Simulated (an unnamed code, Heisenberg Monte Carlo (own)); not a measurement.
# 1 ML Mn on Nb(110), 2 substrate layers: the spin model worked by hand

Given the computed couplings of 1 ML Mn on Nb(110), 2 substrate layers, work out by hand what they imply, and check the program's own numbers.

Main program and level: unnamed code; PBEsol; plane-wave spin-polarised DFT, collinear, PAW, exchange couplings from one run's states; PAW set soft_1.

In doubt: couplings from runs with rigid moments are approximate, which bears on exchange couplings and what follows from them.

## Step 1: Set-up

The cell holds 6 atoms: 4 Nb and 2 Mn. Its edges and angles: a = 5.764 Å, b = 3.328 Å, c = 18.493 Å, α = 90.0°, β = 90.0°, γ = 54.7°. pseudomorphic film on a typed substrate lattice, hard-sphere layer spacings, unrelaxed, 14 A of vacuum. Vacuum lies along c.

## Step 2: What the run gave

The input, input.yaml:

```yaml
crystal:
  lattice:
    - [3.3279, -4.706362, 0.0]
    - [3.3279, 0.0, 0.0]
    - [0.0, 0.0, 18.493488]
  atoms:
    - { symbol: Nb, position: [0.0, 0.0, 0.378512] }
    - { symbol: Nb, position: [0.5, 0.0, 0.378512] }
    - { symbol: Nb, position: [0.0, 0.5, 0.505755] }
    - { symbol: Nb, position: [0.5, 0.5, 0.505755] }
    - { symbol: Mn, position: [0.0, 0.0, 0.621488], spin: 3.6 }
    - { symbol: Mn, position: [0.5, 0.0, 0.621488], spin: -3.6 }
magnetization:
  spin_polarized: true
kpoints:
  mp_grid: { grid: [7, 14, 1] }
  band_path:
    path:
      - [0.0, 0.0, 0.0]
      - [0.5, 0.5, 0.0]
      - [0.0, 0.5, 0.0]
      - [-0.5, 0.0, 0.0]
      - [0.0, 0.0, 0.0]
    npoints: 11
hamiltonian:
  xc: pbesol
  pseudopotentials: { kind: paw, paw: { folder: soft_1 }, xc_functional: pbe }
scf:
  occupations: { method: fermi_dirac, width: 0.1 }
  lower_state_search: "off"
output:
  write_bands: true
  eigenstates:
    nscf_kmesh: { grid: [12, 24, 1] }
    top_band: c82
    exchange_couplings: { magnetic: [{ species: Mn }] }
checkpoint:
  read: ground.run
```

On the command line:

```
$ dft run input.yaml --threads 4 --pin off --max-ram 8192MiB --backend cpu --events-out ev --progress --plain --runs-dir out
```

Numbers of over 12 decimals in the logs are rounded to 6 here.

Output:

```text
[...]
k-point 0 ↑: bands = [... 37 lower, 2.8632, 2.8689, 2.8829, 3.1707, 3.8606, 3.9658, 4.2492, 4.4254, ... 9 higher]
  k-point 1 ↑: bands = [... 37 lower, 2.7687, 2.8608, 2.9644, 3.1196, 3.8706, 3.9309, 4.1467, 4.2922, ... 9 higher]
  k-point 2 ↑: bands = [... 37 lower, 2.6082, 2.7813, 2.9472, 3.1962, 3.6456, 3.8741, 4.0102, 4.2211, ... 9 higher]
  k-point 31 ↓: bands = [... 37 lower, 2.6168, 2.6425, 3.1813, 3.2032, 3.2558, 3.6715, 3.7946, 3.8427, ... 9 higher]
[key lines of the parts left out:]
SCF converged after 3 iterations
Magnetization: 0.0000 μB (41.0000 up, 41.0000 down)
Free energy (F): -25714.044132 eV
Fermi energy:    3.196483 eV
```

Wall time 25 min (4 threads of Intel Xeon Platinum 8259CL at 2.50GHz (Skylake/Cascade Lake), shared host); peak memory 4.1 GiB; 1.6 h of CPU time.

This run about the antiferromagnetic state, at constrained moments, gave the couplings below. The convention is E = −Σ J_ij e_i·e_j over ordered pairs of unit vectors, so every pair counts twice and J > 0 favours parallel moments. The Mn atoms that carry the moments see the same couplings, so one of them stands for all; s is +1 for neighbours whose moment is parallel in this state and −1 for opposed ones.

| distance (Å) | neighbours z | s | J (meV) |
| --- | --- | --- | --- |
| 2.88 | 4 | -1 | -7.82 |
| 3.33 | 2 | +1 | 11.2 |
| 4.71 | 2 | +1 | 1.53 |
| 5.52 | 4 | -1 | -4.09 |
| 5.76 | 4 | +1 | 1.9 |
| 6.66 | 2 | +1 | -3.62 |
| 7.25 | 4 | -1 | -0.552 |

Shells beyond 7.25 Å are left out: from this cut on the running sum stays, over the next shells, within 2.5 % of the sum out to 8.2 Å, so closeness to the program's value is partly built in; the exercise shows the formula.

## Step 3: The molecular field

Replace the neighbours of one spin by their thermal mean, ⟨e_j⟩ = s_j m ẑ. Since each pair enters the energy twice, the spin feels E = −h e_z with h = 2 J₀ m and J₀ = Σ z s J. A classical unit vector in this field has m = L(h/k_BT), and the Langevin function starts as L(x) ≈ x/3. A solution with m ≠ 0 first appears where 2 J₀/(3 k_BT) = 1.

| distance (Å) | z × s × J | term (meV) | running J₀ (meV) | 2 J₀/3k_B (K) |
| --- | --- | --- | --- | --- |
| 2.88 | 4 × (-1) × (-7.82) | 31.3 | 31.3 | 242 |
| 3.33 | 2 × (+1) × (11.2) | 22.4 | 53.7 | 415 |
| 4.71 | 2 × (+1) × (1.53) | 3.06 | 56.7 | 439 |
| 5.52 | 4 × (-1) × (-4.09) | 16.4 | 73.1 | 566 |
| 5.76 | 4 × (+1) × (1.9) | 7.6 | 80.7 | 624 |
| 6.66 | 2 × (+1) × (-3.62) | -7.24 | 73.5 | 568 |
| 7.25 | 4 × (-1) × (-0.552) | 2.21 | 75.7 | 585 |

With k_B = 0.08617 meV/K: T = 2 × 75.67 / (3 × 0.08617) = 585 K. The program, summing all shells, gives 576 K.

## Step 4: Energies of other orders

The energy of a collinear order is −Σ z s J a spin, with the signs s of that order. Summed by program over every pair out to 8.2 Å, against the free energies of self-consistent runs at a smearing of 0.1 eV (meV a magnetic atom, above «antiferro q=(1/2,1/2,0) +−»; q in fractions of the reciprocal vectors of the smallest cell):

| typed order | from the couplings | self-consistent | largest moment (μB) |
| --- | --- | --- | --- |
| antiferro q=(0,1/2,0) +− | 104 | 109 | 3.59 |
| ferro + | 99.7 | 126 | 3.57 |

## Step 5: Summary of results

- J₀ from the table: 75.7 meV
- mean-field temperature by hand: 585 K
- mean-field temperature of the program: 576 K

The table gives J₀ = 75.7 meV and a mean-field temperature of 585 K, 1.6 % from the program's value. Summed by distance, the neighbours at 2.88 Å support the order most, with 31.3 meV. The negative terms, 1 of 7, work against the order and lower J₀ by 7.24 meV together. The couplings miss the energies of the other orders by up to 21 %; leaving out the last 1 Å of pairs moves the sums by up to 5.61 meV.

What this leaves open: Isotropic couplings in fewer than three dimensions give no order above 0 K, so the mean-field number is a scale of the couplings and no transition. In sibling runs with other settings (the kind of rotation; 1 of 1 at rigid moments) this order has 712 K in mean field. This exercise is set only for crystals whose listed pairs give the program's mean-field value within 4 %, so that agreement is no test of the method. Temperatures are for classical spins of fixed length. The program's own search for lower states was off in the run that this rests on.

[Logs and program files are shortened in this print: banners, set-up blocks, solver, clock and traceback lines can be left out without a mark of their own.]

[Logs are printed without paths, hosts, clocks, repeated set-up lines and the standing remarks that a program may print on its own settings, such as how far it seeks lower states.]

[Hosts, paths, dates, database ids (printed as entryN), source tags and the programs' standing remarks are cut or masked in the printed files.]

[Where a cell is said to come from a database of computed structures, the database is the Materials Project.]
